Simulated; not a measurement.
## InP (F-43m) at temperature and pressure

Aim: how pressure changes the thermal expansion of InP.

Main program and level: unnamed code; DFT RPBE, scalar-relativistic, plane waves, PAW.

This is a report of a sequence of runs, with most program output left out.

The database entry behind the starting cell differs from later determinations by our own check (0.1 to 0.3 % short, probably kX units), so it need not match the best structure at ambient conditions.

### Step 1. The starting structure

It takes space group F-43m (No. 216, cubic). Conventional cell: a = 5.861 Å, b = 5.861 Å, c = 5.861 Å, α = 90.00°, β = 90.00°, γ = 90.00°. Nearest to In lie 4 P at 2.54 Å. P has 4 In at 2.54 Å nearest. Farther neighbours are not listed.

Structure file:

```cif
data_structure
_symmetry_space_group_name_H-M 'P 1'
_symmetry_Int_Tables_number 1
_cell_length_a 4.1444
_cell_length_b 4.1444
_cell_length_c 4.1444
_cell_angle_alpha 60.000
_cell_angle_beta 60.000
_cell_angle_gamma 60.000
_cell_volume 50.33
loop_
_atom_site_label
_atom_site_type_symbol
_atom_site_fract_x
_atom_site_fract_y
_atom_site_fract_z
_atom_site_occupancy
In1 In 0.00000 0.00000 0.00000 1
P2 P 0.25000 0.25000 0.25000 1
```

### Step 2. Probe on a coarse mesh

Before spending time, one coarse run tells the gap and the pressure of the starting cell.

input.yaml

```yaml
crystal:
  lattice:
    - [0.0, 2.9305, 2.9305]
    - [2.9305, 0.0, 2.9305]
    - [2.9305, 2.9305, 0.0]
  atoms:
    - { symbol: In, position: [0.0, 0.0, 0.0] }
    - { symbol: P, position: [0.25, 0.25, 0.25] }
kpoints:
  mp_grid: { grid: [6, 6, 6] }
hamiltonian:
  xc: rpbe
scf:
  occupations: { method: gaussian, width: 0.1 }
output:
  forces: true
  stress: true
  eigenvalues: true
```

Launch:

```sh
$ dft run input.yaml --threads 4 --pin off --max-ram 8192MiB --backend cpu --events-out ev --progress --plain --runs-dir out
```

Run time: 1.4 s. Hardware: 4 threads of Intel Xeon Platinum 8488C (Sapphire Rapids), shared host; peak memory 0.38 GiB.

Numbers from this step:

```
pressure          : 5.170 GPa
gap on the k-mesh : 0.8502 eV
volume per atom   : 25.17 Å³
```

The start is under 5.2 GPa at this level and looks like an insulator or semiconductor on this mesh.

### Step 3. Finding the static equilibrium

The vibrations must be taken about the equilibrium of this functional, not about the starting cell, so the structure is relaxed.

input.yaml, the sections that differ from step 2:

```yaml
kpoints:
  mp_grid: { grid: [8, 8, 8] }
scf:
  occupations: { method: gaussian, width: 0.02 }
relax:
  adjacent_minimum: "off"
  f_tol: 0.005
  max_steps: 80
  cell: { stress_tol: 0.05 }
# crystal, hamiltonian, output: as in step 2
```

Elapsed: 2.9 s, on 4 threads; peak memory 0.43 GiB.

Relaxation path:

| step | energy less that of the first step (eV) | largest force component (eV/Å) | pressure (GPa) | volume (Å³) |
| --- | --- | --- | --- | --- |
| 1 | 0.0000 | 0.0000 | 5.17 | 50.33 |
| 2 | -0.0602 | 0.0000 | -0.36 | 54.83 |
| 3 | -0.0607 | 0.0000 | -0.05 | 54.51 |
| 4* | -0.0617 | 0.0000 | -0.05 | 54.51 |

Relaxation steps marked * repeat the geometry before them on a plane-wave basis chosen anew for their cell, so energy and pressure can jump there.

Forces are held to the 24 operations that the run works with; a distortion that breaks them can't arise in this run.

| conventional cell, symmetrised | before | after | change |
| --- | --- | --- | --- |
| a (Å) | 5.861 | 6.019 | +2.7 % |
| b (Å) | 5.861 | 6.019 | +2.7 % |
| c (Å) | 5.861 | 6.019 | +2.7 % |
| volume (Å³/atom) | 25.17 | 27.26 | +8.3 % |

The relaxed structure:

```xyz
2
Lattice="0.0000 3.0094 3.0094 3.0094 0.0000 3.0094 3.0094 3.0094 0.0000" Properties=species:S:1:pos:R:3 pbc="T T T"
In    0.0000    0.0000    0.0000
P     1.5047    1.5047    1.5047
```

Numbers from this step:

| Quantity | Value |
| --- | --- |
| pressure | -0.04976 GPa |
| gap on the k-mesh | 0.4137 eV |
| volume per atom | 27.26 Å³ |

The relaxation ends with a pressure of -0.05 GPa.

### Step 4. A second relaxation

The relaxation is run once more from where the first one ended, as the script does after a large change of volume or of the gap, with mesh and occupations reviewed.

input.yaml, the sections that differ from step 3:

```yaml
crystal:
  lattice:
    - [0.0, 3.0094312771, 3.0094312771]
    - [3.0094312771, 0.0, 3.0094312771]
    - [3.0094312771, 3.0094312771, 0.0]
  atoms:
    - { symbol: In, position: [0.0, 0.0, 0.0] }
    - { symbol: P, position: [0.25, 0.25, 0.25] }
kpoints:
  mp_grid: { grid: [10, 10, 10] }
# hamiltonian, scf, output, relax: as in step 3
```

The job ended after 1.6 s (4 threads; peak memory 0.45 GiB).

Little changed from the start: no atom moved by 0.005 Å and no cell edge by 0.1 %.

This step gave:

| Quantity | Value |
| --- | --- |
| pressure | -0.04115 GPa |
| gap on the k-mesh | 0.4140 eV |

### Step 5. Relaxing to small residual forces and stress

The thresholds are tightened for a last relaxation ahead of the phonons, and where mesh or smearing change with them the cell follows.

input.yaml, the sections that differ from step 4:

```yaml
kpoints:
  mp_grid: { grid: [12, 12, 12] }
scf:
  occupations: { method: fixed }
relax:
  adjacent_minimum: "off"
  f_tol: 0.001
  max_steps: 60
  cell: { stress_tol: 0.01 }
# crystal, hamiltonian, output: as in step 4
```

Wall time 5.1 s (4 threads); peak memory 0.48 GiB; 19 s of CPU time.

Little changed from the start: no atom moved by 0.005 Å and no cell edge by 0.1 %.

Numbers from this step:

| Quantity | Value |
| --- | --- |
| pressure | 0.007482 GPa |
| gap on the k-mesh | 0.4186 eV |
| volume per atom | 27.23 Å³ |

The residual pressure is 0.0075 GPa, small enough for phonons.

### Step 6. Relaxation under pressure, pressure 5 GPa

The study at pressure needs a start near its own equilibrium, so the cell is first relaxed to that pressure.

input.yaml

```yaml
crystal:
  lattice:
    - [0.0, 3.0086081966, 3.0086081966]
    - [3.0086081966, 0.0, 3.0086081966]
    - [3.0086081966, 3.0086081966, 0.0]
  atoms:
    - { symbol: In, position: [0.0, 0.0, 0.0] }
    - { symbol: P, position: [0.25, 0.25, 0.25] }
kpoints:
  mp_grid: { grid: [12, 12, 12] }
hamiltonian:
  xc: rpbe
scf:
  occupations: { method: fixed }
output:
  forces: true
  stress: true
  eigenvalues: true
  write_density: true
  write_potential: true
  elf: true
  volumetric_format: npy
relax:
  adjacent_minimum: "off"
  f_tol: 0.001
  max_steps: 60
  cell: { stress_tol: 0.05, p_target: 5.0 }
```

The job ended after 9.3 s (4 threads; peak memory 0.49 GiB).

The steps of the relaxation:

| step | energy less that of the first step (eV) | largest force component (eV/Å) | pressure (GPa) | volume (Å³) |
| --- | --- | --- | --- | --- |
| 1 | 0.0000 | 0.0000 | 0.01 | 54.47 |
| 2 | 0.1257 | 0.0000 | 7.87 | 48.73 |
| 3 | 0.0506 | 0.0000 | 4.65 | 50.68 |
| 4 | 0.0571 | 0.0000 | 4.98 | 50.46 |
| 5* | 0.0580 | 0.0000 | 4.98 | 50.46 |

Relaxation steps marked * repeat the geometry before them on a plane-wave basis chosen anew for their cell, so energy and pressure can jump there.

Forces are held to the 24 operations that the run works with; a distortion that breaks them can't arise in this run.

| conventional cell, symmetrised | before | after | change |
| --- | --- | --- | --- |
| a (Å) | 6.017 | 5.866 | -2.5 % |
| b (Å) | 6.017 | 5.866 | -2.5 % |
| c (Å) | 6.017 | 5.866 | -2.5 % |
| volume (Å³/atom) | 27.23 | 25.23 | -7.4 % |

Final coordinates:

```
In P
1.0
     0.00000    2.93296    2.93296
     2.93296    0.00000    2.93296
     2.93296    2.93296    0.00000
In P
1 1
Direct
  0.00000 0.00000 0.00000
  0.25000 0.25000 0.25000
```

Numbers from this step:

```yaml
pressure: 4.979 GPa
gap_on_the_k_mesh: 0.8378 eV
volume_per_atom: 25.23 Å³
```

Valence density in the ac plane of a cell with a along [110], b along [-110] and c along [001] of the cube at fractional y = 0.000, with atoms of In and P within 0.2 Å of it. It is the smooth field of the valence electrons, not physical close to the nuclei.

Ten steps, logarithmic in the rise over the least value, from '_' (0 e/Å³) to '@' (11 e/Å³), each cell a mean:
```
@@%%++--::::::::--++%%@@%%**--::::::::::--**@@
##++----------------++##**==--------------==**
--------==----==--------------====--====------
..::::--==..::==--::::....::--==--..--==--::..
__..::----::::----::..____..::----::----::..__
____..::--====--::..______..::----==----::..__
______..::----::..__________..::------::..____
________........______________....::....______
______________________________________________
______________________________________________
______________________________________________
..____________________....__________________..
::....____________..::::::..______________..::
++==::..________..::==++==--..__________..--==
%%**==::______..::==##%%##++::..______..--++##
@@%%++::........::++%%@@@@##--::......::--##@@
```
Columns run along a (8.3 Å), rows up along c (5.9 Å), edges of the conventional cell, whose origin can differ from the input's. Atoms in or near the plane, at fractional coordinates: In at (0.50, 0.00), In at (0.00, 0.00), P at (0.75, 0.75), P at (0.25, 0.75).

Electrostatic potential energy in the ac plane of a cell with a along [110], b along [-110] and c along [001] of the cube at fractional y = 0.000, with atoms of In and P within 0.2 Å of it. With pseudopotentials it is smooth inside the atoms' cores, unlike the true potential.

Ten even steps from '_' (-49 eV) to '@' (11 eV), each cell a mean:
```
::::++%%@@@@@@@@%%++::::::--##@@@@@@@@@@##--::
--==##%%%%****%%%%##==----**%%%%##**##%%%%++--
####%%%%==....==%%%%######%%%%**::__::**%%%%##
@@@@@@##..____..##@@@@@@@@@@%%==______==%%@@@@
@@@@@@##::____::##@@@@@@@@@@%%++______++%%@@@@
@@@@@@%%**----**%%@@@@@@@@@@@@##==::==##@@@@@@
@@@@@@@@%%%%%%%%@@@@@@@@@@@@@@@@%%%%%%@@@@@@@@
@@@@@@@@@@@@@@@@@@@@@@@@@@@@@@@@@@@@@@@@@@@@@@
@@@@@@@@@@@@@@@@@@@@@@@@@@@@@@@@@@@@@@@@@@@@@@
@@@@@@@@@@@@@@@@@@@@@@@@@@@@@@@@@@@@@@@@@@@@@@
@@@@@@@@@@@@@@@@@@@@@@@@@@@@@@@@@@@@@@@@@@@@@@
@@@@@@@@@@@@@@@@@@@@@@@@@@@@@@@@@@@@@@@@@@@@@@
%%%%@@@@@@@@@@@@@@@@%%%%%%@@@@@@@@@@@@@@@@@@%%
++**%%@@@@@@@@@@@@%%**++++##%%@@@@@@@@@@%%##++
::--**%%@@@@@@@@%%**--::::==##@@@@@@@@@@##==::
::::++%%@@@@@@@@%%++::::::--##@@@@@@@@@@**--::
```
Columns run along a (8.3 Å; values clipped at the 3rd and 97th percentile), rows up along c (5.9 Å), edges of the conventional cell, whose origin can differ from the input's. Atoms in or near the plane, at fractional coordinates: In at (0.50, 0.00), In at (0.00, 0.00), P at (0.75, 0.75), P at (0.25, 0.75).

ELF in the ac plane of a cell with a along [110], b along [-110] and c along [001] of the cube at fractional y = 0.000, with atoms of In and P within 0.2 Å of it. It is the smooth field of the valence electrons, not physical close to the nuclei.

Ten even steps from '0' (0.00) to '9' (0.87), each cell a mean:
```
01247887321002258885210
12379999732122489898422
22599459952223897479732
23796006973225982029952
13785116873125883138852
02578778751013687678631
00368888530001478887410
00135665310000246664200
00002221000000012321000
00000000000000000000000
00000000000000000000000
11100000011111000000011
22210000122222100000122
22221001222222210001222
02222112222012221112221
00223443220001234443210
```
Columns run along a (8.3 Å), rows up along c (5.9 Å), edges of the conventional cell, whose origin can differ from the input's. Atoms in or near the plane, at fractional coordinates: In at (0.50, 0.00), In at (0.00, 0.00), P at (0.75, 0.75), P at (0.25, 0.75).

### Step 7. Phonons on strained cells

The study relaxes the crystal at several strains, solves the phonons on some of them and minimises the free energy at each temperature (static energy, vibrations, the electrons in a metal, and PV under a set pressure); the q-mesh sets how far the force constants reach.

input.yaml, the sections that differ from step 6:

```yaml
crystal:
  lattice:
    - [0.0, 2.9329613379, 2.9329613379]
    - [2.9329613379, 0.0, 2.9329613379]
    - [2.9329613379, 2.9329613379, 0.0]
  atoms:
    - { symbol: In, position: [0.0, 0.0, 0.0] }
    - { symbol: P, position: [0.25, 0.25, 0.25] }
output:
  eigenvalues: true
phonons:
  method: dfpt
  qmesh: [4, 4, 4]
  temperatures: { t_max: 800.0, t_step: 50 }
  thermal_expansion: { pressure: 5.0 }
# kpoints, hamiltonian, scf: as in step 6
# relax: removed
```

Elapsed: 24 min, on 4 threads; peak memory 3.3 GiB.

Numbers from this step:

```yaml
pressure: 4.974 GPa
volume_expansion_coefficient_at_298_k: 9.775 1e-6/K
c_p_at_298_k: 22.50 J/mol-atom/K
entropy_at_298_k: 32.17 J/mol-atom/K
isothermal_bulk_modulus_at_298_k: 73.84 GPa
grueneisen_parameter_at_298_k: 0.4902
volume_at_298_k: 25.34 Å³/atom
principal_linear_expansion_coefficients_at_298_k: 3.258, 3.258, 3.258 1e-6/K
```

Strained cells of the study; zero-point energy where phonons were solved; the pressures are stresses at a fixed cutoff and can carry an offset from the finite basis. Expansion cells, by row:

| cell | \|a\| (Å) | \|b\| (Å) | \|c\| (Å) | V (Å³/atom) | E - E_lowest (meV/atom) | pressure, compression positive (GPa) | gap (eV) | zero-point energy (meV/atom) |
| --- | --- | --- | --- | --- | --- | --- | --- | --- |
| 1 | 4.148 | 4.148 | 4.148 | 25.23 | 19.13 | 4.958 | 0.8378 | - |
| 2 | 4.181 | 4.181 | 4.181 | 25.84 | 3.569 | 3.217 | 0.7068 | - |
| 3 | 4.115 | 4.115 | 4.115 | 24.63 | 41.15 | 6.887 | 0.9682 | - |
| 4 | 4.148 | 4.148 | 4.148 | 25.23 | 19.22 | 4.967 | 0.8384 | 38.64 |
| 5 | 4.168 | 4.168 | 4.168 | 25.61 | 8.732 | 3.856 | 0.7565 | 38.02 |
| 6 | 4.157 | 4.157 | 4.157 | 25.4 | 14.02 | 4.439 | 0.8002 | 38.35 |
| 7 | 4.177 | 4.177 | 4.177 | 25.76 | 5.222 | 3.431 | 0.7237 | 37.77 |
| 8 | 4.106 | 4.106 | 4.106 | 24.48 | 47.88 | 7.414 | 1.002 | - |
| 9 | 4.127 | 4.127 | 4.127 | 24.85 | 32.24 | 6.152 | 0.9201 | - |
| 10 | 4.191 | 4.191 | 4.191 | 26.03 | 0 | 2.714 | 0.6662 | - |

(Part 1 of 2 ends here.)

[Logs are printed without paths, hosts, clocks, repeated set-up lines and the standing remarks that a program may print on its own settings, such as how far it seeks lower states.]

[Hosts, paths, dates, database ids (printed as entryN), source tags and the programs' standing remarks are cut or masked in the printed files.]

[A step with changed settings may run another functional than the one named; its input shows which.]
